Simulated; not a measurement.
# F-terminated C(111) slab, 1 bilayer: phonons and vibrational spectra, part 2 of 3

Wanted: phonon frequencies of F-terminated C(111) slab, 1 bilayer and what follows from them.

DFT PBE, scalar-relativistic, plane waves, PAW.

So far: The starting structure; Bringing the structure to rest.

## 3. Tight relaxation

Phonons need a cell at rest on their own settings, so the relaxation is repeated with tight tolerances on forces and stress on the k mesh and occupations of the first response run.

The input, input.yaml:

```yaml
crystal:
  lattice:
    - [2.6061419075, 2.9803e-06, 0.0]
    - [-1.3030735348, 2.2569836077, 0.0]
    - [0.0, 0.0, 30.3505438204]
  atoms:
    - { symbol: C, position: [0.0, 0.0, 0.26000765] }
    - { symbol: C, position: [0.3333333333, 0.6666666667, 0.2762361187] }
    - { symbol: F, position: [0.0, 0.0, 0.2148061178] }
    - { symbol: F, position: [0.3333333333, 0.6666666667, 0.3214376509] }
  periodic: [true, true, false]
kpoints:
  mp_grid: { grid: [12, 12, 1] }
hamiltonian:
  xc: pbe
scf:
  occupations: { method: fixed }
output:
  forces: true
  stress: true
  eigenvalues: true
relax:
  adjacent_minimum: "off"
  f_tol: 0.001
  max_steps: 60
  cell: { stress_2d_tol: 0.002 }
```

Command:

```sh
> dft run input.yaml --threads 8 --pin off --max-ram 14336MiB --backend cpu --events-out ev --progress --plain --runs-dir out
```

Numbers of over 12 decimals in the logs are rounded to 6 here.

Output:

```text
[...]
Crystal: 4 atoms, lattice volume = 178.523 Å³
Basis set: ecut = 420 eV, 3575 PW (Γ), exchange–correlation on 36×36×432 points (8 copies of the dense FFT grid, shifted against one another)
Bands: 15, of which v1, the nominal top of the filled ones, is band 11 counted from 1 (10 counted from 0)
Symmetry: 12 space group operations
[...]
k-points: 19 of 144
[...]
cell:  # Å, volume = 178.5226 Å³
    - [2.606142, 2.9803199122877772e-6, 0.0]
    - [-1.303074, 2.256984, 0.0]
    - [0.0, 0.0, 30.3505438204]
  atoms:
    - { symbol: C, position: [9.251858539620035e-18, -5.0885221963063406e-17, 0.26000765] }
    - { symbol: C, position: [0.333333, 0.666667, 0.276236] }
    - { symbol: F, position: [9.251858539620035e-18, -5.0885221963063406e-17, 0.2148061178] }
    - { symbol: F, position: [0.333333, 0.666667, 0.321438] }
[key lines of the parts left out:]
SCF converged after 7 iterations
Free energy (F): -2116.314672 eV
Fermi energy:    -7.703682 eV
P = ½ c Tr σ = 0.0008 N/m
```

The job ended after 2 s (8 threads of Arm Neoverse V2, shared host; peak memory 0.51 GiB; 9.7 s of CPU time).

Little changed from the start: no atom moved by 0.005 Å and no cell edge by 0.1 %.

The largest force component left is 0.68 meV/Å, within the tolerances set.

## 4. Zone-centre response

The zone centre comes first: it holds the modes that light can see, as far as symmetry allows. The response to a homogeneous field gives the Born charges and the dielectric tensor.

Edit input.yaml of step 3 so:

```diff
@@ -2,4 +2,4 @@
   lattice:
-    - [2.6061419075, 2.9803e-06, 0.0]
-    - [-1.3030735348, 2.2569836077, 0.0]
+    - [2.6061419076, 2.9803e-06, 0.0]
+    - [-1.3030735348, 2.2569836076, 0.0]
     - [0.0, 0.0, 30.3505438204]
@@ -18,9 +18,5 @@
 output:
-  forces: true
-  stress: true
   eigenvalues: true
-relax:
-  adjacent_minimum: "off"
-  f_tol: 0.001
-  max_steps: 60
-  cell: { stress_2d_tol: 0.002 }
+phonons:
+  method: dfpt
+  dielectric: true
```

Output:

```text
Warning: phonons.dielectric: true without phonons.rigid_motions: the static dielectric tensor ε⁰ will be withheld (ε∞, Z* and the rows of modes are given); for a crystal or a slab, whose only rigid motions are the translations, set phonons.rigid_motions: translations
Warning: crystal.symmetry: narrowed to the stabiliser of the run's FFT grids — unitary ops 12 → 6. A phonons.method: dfpt run fills in the rows of the dynamical matrix that it does not solve by its symmetry operations, which is exact only for operations that map its FFT grids onto themselves: filled in by any other, the frequencies could depend on the order in which like atoms are typed, or, by more than the grids' own error, on where the crystal sits among the grids' points. Excluded: 6 operations. The run can therefore solve more perturbations, solve them on more k-points, or both, and cost more. [rest of the remark cut]
[...]
Crystal: 4 atoms, lattice volume = 178.523 Å³
Basis set: ecut = 420 eV, 3575 PW (Γ), exchange–correlation on 36×36×432 points (8 copies of the dense FFT grid, shifted against one another)
Bands: 15, of which v1, the nominal top of the filled ones, is band 11 counted from 1 (10 counted from 0)
Symmetry: 12 space group operations
k-points: 43 of 144 (irreducible under 2 space group operations, time reversal used)
[...]
SCF iter   1: F=—  HF=-2116.315395 eV  |F-HF|=—  |Δ(HF+E_count)|=         —  Δρ=3.94e-3  dr2=1.04e-2  ethr=1.77e-3  ⟨swp⟩=7.6  Hψ=4285  notcnv=0  defer=79
[...]
SCF iter   9: F=-2116.314672 eV  HF=-2116.314672 eV  |F-HF|=4.68e-11  |Δ(HF+E_count)|=  2.15e-10  Δρ=1.64e-7  dr2=3.01e-11  ethr=1.00e-12  ⟨swp⟩=21.2  Hψ=6183  notcnv=0
SCF 1 converged in 9 iterations: F = -2116.314672 eV  dr2 = 3.01e-11
[...]
DFPT response loops at Γ: preconditioner auto → none (the input reference at scf.mixing.eps_inf says where Resta's filter doesn't serve); β = 0.50; Broyden in place of MSR1
SCF converged after 9 iterations
Free energy (F): -2116.314672 eV
[...]
Internal energy: -2116.314672 eV  (E = F + TS)
E sigma→0 (E₀):  -2116.314672 eV
Fermi energy:    -7.703679 eV
[...]
--- Band table (eV; the first three rows and the last of 43) ---
  k-point 0: bands = [... 7 lower, -10.8193, -10.8193, -7.7037, -7.7037, -4.4946, -0.3387, -0.3387, -0.2916]
  k-point 1: bands = [... 7 lower, -10.9386, -10.8442, -8.1649, -7.8681, -4.1259, -0.3163 (-0.3165°), -0.0658, 0.0675]
  k-point 2: bands = [... 7 lower, -11.2547, -10.9208, -9.1340, -8.2298, -3.4381, -0.1982 (-0.1982°), 0.5027, 0.7442]
  k-point 42: bands = [... 7 lower, -12.3987, -11.6793, -10.9539, -10.1238, -0.2892, 2.1268, 3.2731, 3.3432]
  ° read free of the cell's end (the report's vacuum.weakly_bound_levels)
--- Phonons (Γ-DFPT): 8 representative perturbations + reference, on 43 of 144 k-points (Σ response iterations 37) ---
  ASR residual: 1.820e-4 → 0.000e0 eV/Å²; symmetrization residual: 1.106e-4 eV/Å²
  The last average, over the group as it would stand without the narrowing to the FFT grids, took up to 1.099e-6 eV/Å² of the zone centre's force constants
  ASR residual per site (eV/Å²): 7.79e-5 7.86e-5 1.81e-4 1.82e-4
  Γ frequencies (cm⁻¹): 0.00 0.00 0.00 255.30 255.30 318.02 318.02 673.65 1187.26 1187.26 1195.65 1296.71
  ε∞ (high-frequency dielectric tensor):
        1.399187     0.000000     0.000000
        0.000000     1.399187     0.000000
        0.000000     0.000000     1.113633
  α∞ (the layer's polarisability for a field applied outside it; Å, Gaussian; ε∞ is over the cell's 30.351 Å):
        0.964125     0.000000     0.000000
        0.000000     0.964125     0.000000
        0.000000     0.000000     0.274447
  ε⁰ (static dielectric tensor): not given — the deck does not say what the cell's rigid motions are, and on a molecule in a box or a wire the rigid rotations would enter the sum over the modes at Γ. For a crystal or a slab, whose only rigid motions are the translations, set phonons.rigid_motions: translations.
  Born effective charges Z* (e; rows j = field, columns β = displacement):
    site 0:
         0.28745    0.00000    0.00000
         0.00000    0.28745    0.00000
         0.00000    0.00000    0.32887
    site 1:
         0.28745    0.00000    0.00000
         0.00000    0.28745    0.00000
         0.00000    0.00000    0.32887
    site 2:
        -0.28745   -0.00000   -0.00000
        -0.00000   -0.28745   -0.00000
        -0.00000   -0.00000   -0.32887
    site 3:
        -0.28745   -0.00000   -0.00000
        -0.00000   -0.28745   -0.00000
        -0.00000   -0.00000   -0.32887
  Z* charge neutrality: 4.777e-5 e pre-enforcement
  k-mesh period / interband length: 31.3 Å / 1.49 Å = 20.94 at k = (0.0000, 0.0000, 0.0000), direct gap 3.209 eV — 14 or more, which is no proof of convergence; an axis of the mesh has one division: compare the results on two meshes, or along an axis of vacuum in a longer cell
  optical modes at Γ without the LO–TO term, one row a degenerate level:
      ω (cm⁻¹)  modes    IR ((D/Å)²/amu)
        255.30      2             0.0000
        318.02      2             1.0362
        673.65      1             0.0000
       1187.26      2             0.0000
       1195.65      1             0.6782
       1296.71      1             0.0000
```

Run time: 18 s. Hardware: 8 threads; peak memory 0.86 GiB.

In the SCF lines HF is the Harris–Foulkes energy and dr2 the Hartree energy of the density residual, in eV; the loop may stop once dr2 is under the threshold and the program's other checks hold. Hψ counts applications of the Hamiltonian.

This step gave:

* sum-rule residual before enforcement: 1.82e-4 eV/Å²
* miss of the charge sum rule: 4.78e-5 e
* point group: -3m
* highest optical mode at the zone centre (no LO-TO term): 1297 cm⁻¹
* lowest optical zone-centre mode: 255.3 cm⁻¹
* largest Born charge (third of the trace): 0.3012 e

Without the LO-TO term. Patterns of degenerate modes are one choice out of their space. Modes at Γ, with each element's share of the kinetic energy:

```tsv
mode	frequency (cm⁻¹)	symmetry	C %	F %
1	0.0	acoustic	39	61
2	0.0	acoustic	39	61
3	0.0	acoustic	39	61
4	255.3	Eg	1	99
5	255.3	Eg	1	99
6	318.0	Eu	61	39
7	318.0	Eu	61	39
8	673.6	A1g	8	92
9	1187.3	Eg	99	1
10	1187.3	Eg	99	1
11	1195.7	A2u	61	39
12	1296.7	A1g	92	8
```

Displacements in mode 4 (255.3 cm⁻¹), the largest set to 1:
```
C1  -0.12  0.03  0.00
C2   0.12 -0.03  0.00
F3  -1.00  0.21  0.00
F4   1.00 -0.21  0.00
```

Displacements in mode 11 (1195.7 cm⁻¹), the largest set to 1:
```
C1   0.00  0.00  1.00
C2   0.00  0.00  1.00
F3   0.00  0.00 -0.63
F4   0.00  0.00 -0.63
```

High-frequency dielectric tensor, averaged over the cell of height 30.4 Å or as lengthened by the program, vacuum included. Tensor:

```tsv
	x	y	z
x	1.399	0	0
y	0	1.399	0
z	0	0	1.114
```

Born charge (rows field, columns displacement) (e), principal values of the symmetric part by kind of site:

```tsv
atom	atoms with these values	low	middle	high	mean
C1	2	0.2874	0.2874	0.3289	0.3012
F3	2	-0.3289	-0.2874	-0.2874	-0.3012
```

In full for F3:

```
-0.2874  0.0000  0.0000
 0.0000 -0.2874  0.0000
 0.0000  0.0000 -0.3289
```

Transverse modes. Infrared lines, with heights relative to the strongest:

```tsv
position (cm⁻¹)	label	relative intensity
255	Eg	0.0
318	Eu	100
674	A1g	0.0
1187	Eg	0.0
1196	A2u	65
1297	A1g	0.0
```

Before it was imposed, the acoustic sum rule was missed by 1.8e-4 eV/Å² and the charge sum rule by 4.8e-5 e. Small misses are needed for a sound result but don't prove that mesh and cutoff are converged. The lowest optical mode is real, 255 cm⁻¹.

(Part 2 of 3 ends here.)

[Logs are printed without paths, hosts, clocks, repeated set-up lines and the standing remarks that a program may print on its own settings, such as how far it seeks lower states.]

[Hosts, paths, dates, database ids (printed as entryN), source tags and the programs' standing remarks are cut or masked in the printed files.]
